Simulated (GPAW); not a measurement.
# NaI (honeycomb monolayer): G0W0 with GPAW, start to end

How does a plane-wave GW calculation on NaI (honeycomb monolayer) run from the first input to the gap?

Main program and level: GPAW 26.7.0; LDA and many-body steps on it, plane waves.

### 1. Set-up

The cell holds 2 atoms: 1 Na and 1 I. Its edges and angles: a = 4.717 Å, b = 4.717 Å, c = 11.400 Å, α = 90.0°, β = 90.0°, γ = 120.0°. Vacuum lies along c.

The start is a generated structure, not a measured one. Spin-orbit coupling is left out unless a step names it.

### 2. Relaxation

This step: GPAW 26.7.0; DFT, LDA, plane waves, PAW.

Gaps follow bond lengths, so the structure is brought to rest first.

run.py reads:

```python
import json
import numpy as np
from gpaw.mpi import world
from ase import Atoms
from ase.constraints import FixSymmetry
from ase.filters import FrechetCellFilter
from ase.optimize import BFGS
from gpaw import GPAW, PW, FermiDirac

atoms = Atoms(['Na', 'I'],
    cell=[[4.7168019404, 0.0000000000, 0.0000000000],
      [-2.3584009702, 4.0848703050, 0.0000000000],
      [0.0000000000, 0.0000000000, 11.4000000000]],
    scaled_positions=[[0.3333333333, 0.6666666667, 0.4824561404],
      [0.6666666667, 0.3333333333, 0.5175438596]],
    pbc=(True, True, False))
atoms.set_constraint(FixSymmetry(atoms))
atoms.calc = GPAW(mode=PW(550),
    xc='LDA',
    kpts={'size': (6, 6, 1), 'gamma': True},
    occupations=FermiDirac(0.02),
    convergence={'density': 1e-5},
    txt='relax.txt')
steps = []
opt = BFGS(FrechetCellFilter(atoms, mask=[1, 1, 0, 0, 0, 1]), logfile='bfgs.log')
opt.attach(lambda: steps.append([atoms.get_potential_energy(), atoms.cell[:], atoms.positions.copy(), atoms.get_forces()]))
converged = opt.run(fmax=0.03, steps=50)
res = {'converged': bool(converged), 'steps': steps, 'cell': atoms.cell[:], 'frac': atoms.get_scaled_positions()}

if world.rank == 0:
    with open('result.json', 'w') as f:
        json.dump(res, f, default=lambda x: x.tolist())
```

Started as:

```
mpirun -n 4 gpaw python run.py
```

Numbers of over 12 decimals in the logs are rounded to 6 here.

The log of the run:

```text
Step     Time          Energy          fmax
BFGS:    0        -5.343194        1.003703
BFGS:    1        -5.370336        0.858601
BFGS:    2        -5.452155        0.143218
[...]
BFGS:   10        -5.468356        0.062818
BFGS:   11        -5.469178        0.005469
```

The job ended after 57 s (4 MPI ranks of Arm Neoverse V1, shared host; peak memory 1.1 GiB; 3.8 min of CPU time).

Step by step:

```tsv
step	energy less that of the first step (eV)	largest force (eV/Å)
1	0.0000	0.1299
2	-0.0271	0.0998
3	-0.1090	0.0444
4	-0.1117	0.0655
5	-0.1119	0.0699
6	-0.1122	0.0723
7	-0.1132	0.0747
8	-0.1150	0.0713
9	-0.1180	0.0564
10	-0.1217	0.0328
11	-0.1252	0.0107
12	-0.1260	0.0028
```

The atoms that moved most (Å):

```tsv
atom	dx	dy	dz	length
Na1	0.000	0.000	0.191	0.191
I2	0.000	0.000	-0.191	0.191
```

Final coordinates:

```xyz
2
Lattice="5.0573 0.0000 0.0000 -2.5287 4.3798 0.0000 0.0000 0.0000 11.4000" Properties=species:S:1:pos:R:3
Na    0.0000    2.9198    5.6905
I     2.5287    1.4599    5.7091
```

### 3. Ground state

The ground-state density comes first.

run.py reads:

```python
import json
import numpy as np
from gpaw.mpi import world
from ase import Atoms
from gpaw import GPAW, PW, FermiDirac

atoms = Atoms(['Na', 'I'],
    cell=[[5.0573107386, 0.0000000000, 0.0000000000],
      [-2.5286553693, 4.3797595744, 0.0000000000],
      [0.0000000000, 0.0000000000, 11.4000000000]],
    scaled_positions=[[0.3333333333, 0.6666666667, 0.4991667514],
      [0.6666666667, 0.3333333333, 0.5007974921]],
    pbc=(True, True, False))
calc = GPAW(mode=PW(450),
    xc='LDA',
    kpts={'size': (9, 9, 1), 'gamma': True},
    occupations=FermiDirac(0.001),
    nbands=-7,
    convergence={'density': 1e-6, 'bands': -3},
    maxiter=100,
    txt='gs.txt')
atoms.calc = calc
res = {'energy': atoms.get_potential_energy()}
kpts = calc.get_ibz_k_points()
res['kpts'] = kpts
res['eigenvalues'] = [calc.get_eigenvalues(kpt=k) for k in range(len(kpts))]
res['n_electrons'] = calc.get_number_of_electrons()
calc.write('gs.gpw')

if world.rank == 0:
    with open('result.json', 'w') as f:
        json.dump(res, f, default=lambda x: x.tolist())
```

Started as:

```
mpirun -n 4 gpaw python run.py
```

The log of the run:

```text
__  _  _
 | _ |_)|_||  |
 |__||  | ||/\| - 26.7.0

Input parameters:
  mode=PW(ecut=450.000000),
  convergence={'density': 1e-06, 'bands': -3},
  kpts=MonkhorstPack(size=(9, 9, 1), gamma=True),
  maxiter=100,
  nbands=-7,
  occupations=Occupations(name='fermi-dirac', width=0.001, fixmagmom=False),
  xc=XC(name='LDA')
  [... matrices ...]
Diagonalizing LCAO Hamiltonian
Converting LCAO to pw mode

        Na   I

Atoms  # Å, Bohr magnetons
|   | symbol |         x |        y |        z |    initial magnetic moments |
| 0 |     Na | -0.000000 | 2.919840 | 5.690501 | ( 0.0000,  0.0000,  0.0000) |
| 1 |      I |  2.528655 | 1.459920 | 5.709091 | ( 0.0000,  0.0000,  0.0000) |

Unit cell  # Å
| periodic |         x |        y |         z |   lengths |     angles |
|      yes |  5.057311 | 0.000000 |  0.000000 |  5.057311 |  90.000000 |
|      yes | -2.528655 | 4.379760 |  0.000000 |  5.057311 |  90.000000 |
|       no |  0.000000 | 0.000000 | 11.400000 | 11.400000 | 120.000000 |

Number of symmetries: 6
Symmetry operations  # r_c * U_cc + t_c -> r_c
|   | kind |            matrix            |
| 0 |  σ   |  1, 1, 0,  0,-1, 0,  0, 0, 1 |
| 1 |  E   |  1, 0, 0,  0, 1, 0,  0, 0, 1 |
| 2 |  C3  |  0, 1, 0, -1,-1, 0,  0, 0, 1 |
| 3 |  σ   |  0,-1, 0, -1, 0, 0,  0, 0, 1 |
| 4 |  σ   | -1, 0, 0,  1, 1, 0,  0, 0, 1 |
| 5 |  C3  | -1,-1, 0,  1, 0, 0,  0, 0, 1 |

BZ-sampling:
  Number of BZ points: 81
  Number of IBZ points: 12

  Monkhorst-Pack size: [9, 9, 1]
  Monkhorst-Pack shift: [0, 0, 0]

K-points  # in reciprocal-cell coordinates
|     |                                coordinates |     weight |
|   0 | (  0.00000000,   0.00000000,   0.00000000) | 0.01234568 |
|   1 | (  0.11111111,   0.00000000,   0.00000000) | 0.07407407 |
|   2 | (  0.22222222,  -0.11111111,   0.00000000) | 0.07407407 |
|   3 | (  0.22222222,   0.00000000,   0.00000000) | 0.07407407 |
|   4 | (  0.33333333,  -0.11111111,   0.00000000) | 0.14814815 |
|   5 | (  0.33333333,   0.00000000,   0.00000000) | 0.07407407 |
|   6 | (  0.33333333,   0.33333333,   0.00000000) | 0.02469136 |
|   7 | (  0.44444444,  -0.22222222,   0.00000000) | 0.07407407 |
|   8 | (  0.44444444,  -0.11111111,   0.00000000) | 0.14814815 |
|   9 | (  0.44444444,   0.00000000,   0.00000000) | 0.07407407 |
| ... |                                            |            |
|  11 | (  0.44444444,   0.44444444,   0.00000000) | 0.07407407 |

Plane wave coefficients: 5505
Cutoff: 450.000000 eV

Spin-components: 1 (collinear spins)
Bands:           14
Projectors:      10
Spin-degeneracy: 2
Datatype:        complex128

  Storage: CPU
  Wave functions: 14_797_440 bytes (3_699_360 per core)
  Projectors: 22_196_160 bytes (5_549_040 per core)
  [... matrices ...]
Parallelization:
  kpt:    4
  domain: 1
  band:   1

Density:
  Valence electrons: 14.0
  Components: 1
  Grid points: [25 25 56]
  Charge: 0.0  # |e|

Potential:
  Grid points: [25 25 56]

species:
  Na:
    name:    Sodium
    Z:       11.0
    valence: 7
    core:    4
    charge:  0.0  # [|e|]
    compensation charges:
      type: gauss
      rc: 0.37  # [Å]
      lmax: 2
    cutoffs:
      filter: 2.17  # [Å]
      core: 2.59  # [Å]
    projectors
    | kind |    occ | energy [eV] | rcut [Å] |
    |   3s |  1.000 |      -2.819 |    1.201 |
    |   2p |  6.000 |     -28.826 |    1.217 |
    |   3p |  0.000 |      -0.774 |    1.217 |
    |    s |        |      24.392 |    1.201 |
    |    d |        |       0.000 |    1.238 |

    Using partial waves for Na as LCAO basis

  I:
    name:    Iodine
    Z:       53.0
    valence: 7
    core:    46
    charge:  0.0  # [|e|]
    compensation charges:
      type: gauss
      rc: 0.37  # [Å]
      lmax: 2
    cutoffs:
      filter: 2.06  # [Å]
      core: 2.90  # [Å]
    projectors
    | kind |    occ | energy [eV] | rcut [Å] |
    |   5s |  2.000 |     -17.626 |    1.164 |
    |   5p |  5.000 |      -7.241 |    1.164 |
    |    s |        |       9.585 |    1.164 |
    |    p |        |      19.970 |    1.164 |
    |    d |        |       0.000 |    1.164 |

    Using partial waves for I as LCAO basis

Reference energy: -197782.193773  # eV

eigensolver:
  PPCG
  Converge bands: -3
  niter=2

density mixing:
  MSR1-Mixer
  Pratt-step length: 0.05
  Maximum mixing coefficient: 0.75
  Old densities: 10
  SVD Regularization: 0.005
  Good broyden scale: 1.0
  Trust region scale: 1.0
  Backstep threshold: 4.0
  History deletion threshold: 6.0
  Fourier metric: weight=20.0, sigma=0.015

occupation numbers:
  Fermi-Dirac:
    width: 0.0010  # eV

poisson solver:
  ecut: 3600.000000  # eV

xc functional:
  name: None

Initialization done in: 0.799 s

convergence criteria:
- Maximum integral of absolute [dens]ity change: 1e-06 electrons / valence electron
- Maximum [total energy] change in last 3 cyles: 0.0005 eV / valence electron
- Maximum integral of absolute [eigenst]ate change: 4e-08 eV^2 / valence electron
maximum number of iterations: 100

SCF iterations
|iter     |     time |      energy | eigst |  dens |
|iter:   1|  |   -5.551003 | +0.60 |       |
|iter:   2|  |   -5.536205 | -0.15 | -1.25 |
|iter:   3|  |   -5.467538 | -1.21 | -1.28 |
|iter:   4|  |   -5.468201 | -2.68 | -1.84 |
|iter:   5|  |   -5.468617c| -3.74 | -2.42 |
|iter:   6|  |   -5.468630c| -4.84 | -3.15 |
|iter:   7|  |   -5.468630c| -5.89 | -3.88 |
|iter:   8|  |   -5.468630c| -6.70 | -4.55 |
|iter:   9|  |   -5.468630c| -7.60c| -4.93 |
|iter:  10|  |   -5.468630c| -7.89c| -5.49 |
|iter:  11|  |   -5.468630c| -8.31c| -6.33c|

Converged in 11 steps
SCF loop duration: 3.388 s (0.308 s/step)
Energy contributions relative to reference atoms: (reference = -197782.193773)
  [... matrices ...]
Energy contributions:
  Kinetic:           9.811528
  Coulomb:          -9.689667
  Zero:             -0.050340
  External:          0.000000
  Xc:               -5.540152
  Entropy:          -0.000000
  Spinorbit:         0.000000
  ----------------------------
  Free energy:      -5.468630
  Extrapolated:     -5.468630

dipole moment: (-0.237508, 0.137145, -0.007617)  # |e|*Ang

Fermi level: -2.964
Eigenvalues  # (at kpt = [0.000, 0.000, 0.000])
| band index |      eig [eV] | occ [0-2] |
|          0 |       -26.881 |     2.000 |
|          1 |       -26.847 |     2.000 |
|          2 |       -26.847 |     2.000 |
|          3 |       -15.003 |     2.000 |
|          4 |        -4.859 |     2.000 |
|          5 |        -4.793 |     2.000 |
|          6 |        -4.793 |     2.000 |
|          7 |        -0.552 |     0.000 |
|          8 |         1.549 |     0.000 |
|          9 |         1.659 |     0.000 |
|         10 |         3.094 |     0.000 |
|         11 |         3.094 |     0.000 |
|         12 |         3.563 |     0.000 |
|         13 |         4.705 |     0.000 |

Gap: 4.068 eV
Transition (v -> c):
  (s=0, k=6, n=6, [0.33, 0.33, 0.00]) -> (s=0, k=0, n=7, [0.00, 0.00, 0.00])
Direct/indirect transitions are different
Direct gap: 4.241 eV
Transition at: (s=0, k=0, n=6, [0.00, 0.00, 0.00])
vacuum-level: 1.770  # V
# Writing to gs.gpw (mode='')
  [... matrices ...]
```

It took 6 s on 4 MPI ranks; peak memory 0.73 GiB; 24 s of CPU time.

Numbers from this step:

```yaml
total_energy: -5.469 eV
gap: 4.068 eV
k_of_the_valence_top: 0.3333, 0.3333, 0
k_of_the_conduction_bottom: 0, 0, 0
least_direct_gap: 4.241 eV
```

The gap is indirect, with the least direct gap 0.17 eV higher.

### 4. Empty states on the mesh, 6×6×1 mesh, 420 bands

The sums over transitions need many empty states on a uniform mesh; this step solves for them.

run.py reads:

```python
import json
import numpy as np
from gpaw.mpi import world
from gpaw import GPAW

calc = GPAW('gs.gpw').fixed_density(kpts={'size': (6, 6, 1), 'gamma': True},
    parallel={'domain': 1, 'band': 1},
    txt='nscf.txt')
calc.diagonalize_full_hamiltonian(nbands=420)
calc.write('full.gpw', mode='all')
res = {}
kpts = calc.get_ibz_k_points()
res['kpts'] = kpts
res['eigenvalues'] = [calc.get_eigenvalues(kpt=k) for k in range(len(kpts))]
res['n_electrons'] = calc.get_number_of_electrons()

if world.rank == 0:
    with open('result.json', 'w') as f:
        json.dump(res, f, default=lambda x: x.tolist())
```

Started as:

```
mpirun -n 4 gpaw python run.py
```

The log of the run:

```text
Diagonalizing LCAO Hamiltonian
Converting LCAO to pw mode
convergence criteria:
- Maximum integral of absolute [eigenst]ate change: 4e-08 eV^2 / valence electron
maximum number of iterations: 100

SCF iterations
|iter     |     time |      energy | eigst |  dens |
|iter:   1|  |             | +0.61 |       |
|iter:   2|  |             | -0.17 |       |
|iter:   3|  |             | -1.06 |       |
[...]
|iter:   7|  |             | -6.08 |       |
|iter:   8|  |             | -7.18 |       |
|iter:   9|  |             | -7.62c|       |
SCF steps: 9
  __  _  _
 | _ |_)|_||  |
 |__||  | ||/\| - 26.7.0

Input parameters:
  mode=PW(ecut=450.000000),
  convergence={'density': 1e-06, 'bands': -3},
  gpts=array([25, 25, 56]),
  kpts=MonkhorstPack(size=(6, 6, 1), gamma=True),
  maxiter=100,
  nbands=14,
  occupations=Occupations(name='fermi-dirac', width=0.001, fixmagmom=False),
  parallel={'domain': 1, 'band': 1},
  xc=XC(name='LDA')
Matrix size: 5505x5505
# Writing to full.gpw (mode='all')
  [... matrices ...]

timing:  # [seconds]
  Total: 272.001  # ━━━━━━━━━━━━━━━━━━━━━━━━━━━━━━━━━━━━━━━━━━━━━━━━━━━━━━━━━
```

The job ended after 4.6 min (4 MPI ranks; peak memory 9.5 GiB; 18 min of CPU time).

Numbers from this step:

```
gap                                                           : 4.068 eV
k of the valence top                                          : 0.3333, 0.3333, 0
k of the conduction bottom                                    : 0, 0, 0
least direct gap                                              : 4.241 eV
k points computed                                             : 7
lowest point of the top converged band, above the valence top : 82.6455 eV
```

On this mesh the gap is 4.068 eV.

### 5. Screening and self-energy, 6×6×1 mesh, 190 bands, screening to 48 eV

G0W0 replaces the xc potential by the self-energy, built once from these orbitals. Only a window of levels is corrected, while the sums run over the empty bands that the input names.

This step: G0W0 on LDA, plane waves, PAW.

run.py reads:

```python
import json
import numpy as np
from gpaw.mpi import world
from gpaw.response.g0w0 import G0W0

gw = G0W0('full.gpw',
    filename='gw',
    kpts=[0, 4],
    bands=(5, 9),
    ecut=48,
    nbands=190,
    truncation='2D',
    integrate_gamma='sphere',
    q0_correction=True,
    frequencies={'type': 'nonlinear', 'domega0': 0.15, 'omega2': 15.0},
    eta=0.1,
    nblocksmax=True)
gw.calculate()
res = {mode: {k: v for k, v in r.items() if k != 'sigma_eskwn'}
       for mode, r in gw.all_results.items()}

if world.rank == 0:
    with open('result.json', 'w') as f:
        json.dump(res, f, default=lambda x: x.tolist())
```

Started as:

```
mpirun -n 4 gpaw python run.py
```

The log of the run:

```text
Using integrator: PointIntegrator
NonLinearFrequencyDescriptor(from 0.000 to 75.270 eV, 164 points)
Nonperiodic BCs:  [False False  True]
Using integrator: PointIntegrator
NonLinearFrequencyDescriptor(from 0.000 to 75.270 eV, 164 points)
Nonperiodic BCs:  [False False  True]
Applying analytical 2D correction to W:
    Evaluating Gamma point contribution to W on a 15x15x1 grid
  ___  _ _ _
 |   || | | |
 | | || | | |
 |__ ||_____|
 |___|

BZ k-points: Symmetries present (total): 6

  [... matrices ...]
36 k-points: 6 x 6 x 1 Monkhorst-Pack grid + [1/12,1/12,0.000000]
7 k-points in the irreducible part of the Brillouin zone
       k-points in crystal coordinates                weights
   0:     0.00000000    0.00000000    0.00000000          1/36
   1:     0.16666667    0.00000000    0.00000000          6/36
   2:     0.33333333   -0.16666667    0.00000000          6/36
   3:     0.33333333    0.00000000    0.00000000          6/36
   4:     0.33333333    0.33333333    0.00000000          2/36
   5:     0.50000000    0.33333333    0.00000000         12/36
   6:     0.50000000    0.50000000    0.00000000          3/36

Distributing spins, k-points and bands (1 x 2 x 4) over 1 process
Number of blocks: 4

Quasi particle states:
k-points (IBZ indices): [0, 4]
Band range: (5, 9)
  [... matrices ...]
Computational parameters:
Plane wave cut-off: 48 eV
Number of bands: 190
Coulomb cutoff: 2D
Broadening: 0.1 eV

fxc modes: GW
Kernel: RPA
Using full-frequency real axis integration
Summing all q:

Calculating screened Coulomb potential
2D Coulomb truncation
NonLinearFrequencyDescriptor(from 0.000 to 75.270 eV, 164 points)
Removing empty qpoint cache files...

Calculating chi0 body with:
    Ground state adapter containing:
    Number of spins: 1
    Number of kpoints: 36
    Number of irreducible kpoints: 7
    Number of completely occupied states: 7
    Number of partially occupied states: 7
    Occupied states memory: 3.738403 M / cpu

    Linear response parametrization:
    q_c: [1.3877787807814457e-17, 1.3877787807814457e-17, 0.0]
    Number of frequency points: 164
    Planewave cutoff: 48.0
    Number of bands: 190
    Number of planewaves: 175
    Broadening (eta): 0.1
    comm.size: 4
    kncomm.size: 1
    blockcomm.size: 4

    Memory estimate of potentially large arrays:
        chi0_wGG: 19.159317 M / cpu
Integrating chi0 body.

Symmetries of q_c:
    Direct symmetries (Uq -> q): 6
    Indirect symmetries (TUq -> q): 6
In total 12 allowed symmetries.

  [... matrices ...]
7 groups of equivalent kpoints. 80.555556% reduction.

Integral kind: spectral function
Integrating chi0 head and wings.

Symmetries of q_c:
    Direct symmetries (Uq -> q): 6
    Indirect symmetries (TUq -> q): 6
In total 12 allowed symmetries.

  [... matrices ...]
7 groups of equivalent kpoints. 80.555556% reduction.

Integral kind: spectral function wings

Calculating chi0 body with:
    Ground state adapter containing:
    Number of spins: 1
    Number of kpoints: 36
    Number of irreducible kpoints: 7
    Number of completely occupied states: 7
    Number of partially occupied states: 7
[... the further q-points ...]

Results:
f:      Occupation numbers
eps:     KS-eigenvalues [eV]
vxc:     KS vxc [eV]
exx:     Exact exchange [eV]
sigma:   Self-energies [eV]
dsigma:  Self-energy derivatives
Z:       Renormalization factors
qp:      QP-energies [eV]

k-point 0 (0): (0.000, 0.000, 0.000)                GW
band       f     eps     vxc     exx   sigma  dsigma       Z      qp
                                                                   GW
   5   1.000  -4.793 -14.250 -17.217   0.922  -0.198   0.835  -6.500
   6   1.000  -4.793 -14.250 -17.217   0.922  -0.198   0.835  -6.501
   7   0.000  -0.552  -6.371  -3.037  -1.619  -0.131   0.885   0.965
   8   0.000   1.549  -2.774  -1.092  -0.904  -0.081   0.925   2.269

k-point 1 (4): (0.333, 0.333, 0.000)                GW
band       f     eps     vxc     exx   sigma  dsigma       Z      qp
                                                                   GW
   5   1.000  -5.385 -13.089 -16.316   0.953  -0.199   0.834  -7.282
   6   1.000  -4.620 -13.456 -16.638   0.926  -0.198   0.835  -6.504
   7   0.000   1.805  -5.185  -2.006  -1.594  -0.147   0.872   3.188
   8   0.000   2.140  -7.596  -3.880  -1.734  -0.156   0.865   3.855
```

Wall time 74 s (4 MPI ranks); peak memory 1.6 GiB.

Numbers from this step:

| Property | Result |
| --- | --- |
| G0W0 gap on the points computed | 7.465 eV |
| least direct G0W0 gap on the computed points | 7.465 eV |
| Z at the valence top | 0.8348 |
| Z at the conduction bottom | 0.8845 |
| starting gap on the mesh | 4.068 eV |
| k of the valence top | 0, 0, 0 |
| k of the conduction bottom | 0, 0, 0 |

The gap on the mesh goes from 4.07 eV to 7.47 eV, a correction of +3.40 eV.

Limits: finite bands, cutoff and mesh; no spin-orbit coupling. v1 is the top filled band, c1 the lowest empty one. Levels before and after the correction, in eV, zero at the valence-band top of each column:

```tsv
	conduction bottom	valence top
Kohn-Sham	4.07	0.00
G0W0	7.47	0.00
```

```tsv
	level	energy (eV)
Kohn-Sham	Γ v2-v1	-0.172
Kohn-Sham	Γ c1	4.068
Kohn-Sham	Γ c2	6.169
G0W0	Γ v2-v1	0.000
G0W0	Γ c1	7.465
G0W0	Γ c2	8.770
```

### 6. Where the time went

Times are wall times on 4 MPI ranks of Arm Neoverse V1, shared host, good to a factor of about two.

```tsv
step	time	share	memory (GiB)
relaxation	57 s	14 %	1.1
ground state	6 s	1 %	0.73
empty states on the mesh	4.6 min	67 %	9.5
screening and self-energy	74 s	18 %	1.6
```

### 7. Results

```json
{
  "LDA gap": "4.07 eV, indirect",
  "G0W0 gap on the mesh": "7.47 eV",
  "GW settings": "6×6×1 mesh, 190 bands, screening to 48 eV, full frequency, Hilbert transform",
  "known limits": "not at the basis limit; no spin-orbit coupling"
}
```

G0W0 moves the gap on the mesh from 4.07 eV to 7.47 eV (+3.40 eV), with Z of 0.83 and 0.88 at the edges. Only 2 of the mesh's irreducible points were corrected, so a valley elsewhere could overtake. The dearest step here is «empty states on the mesh». Bands and cutoff are finite, so the gap is not at the basis limit. The miss can reach some tenths of an eV and take either sign; the mesh is an error of its own. These stock PAW sets were not made for GW; the filled d or f shell of I lies in the frozen core, which bears on start and correction. In the G0W0 run levels were corrected at 2 k points alone, so a gap called «on the mesh» is the least over those, and an edge elsewhere would be missed. The many-body steps are scalar-relativistic: spin-orbit coupling is not in them.

[Paths, hosts, dates, memory and timing lines, banners, echoed tables and standing remarks are left out of the program output.]

[Logs are printed without paths, hosts, clocks, repeated set-up lines and the standing remarks that a program may print on its own settings, such as how far it seeks lower states.]

[Runs of the session that timed out or met a known fault of the program may be left out.]

[Hosts, paths, dates, database ids (printed as entryN), source tags and the programs' standing remarks are cut or masked in the printed files.]
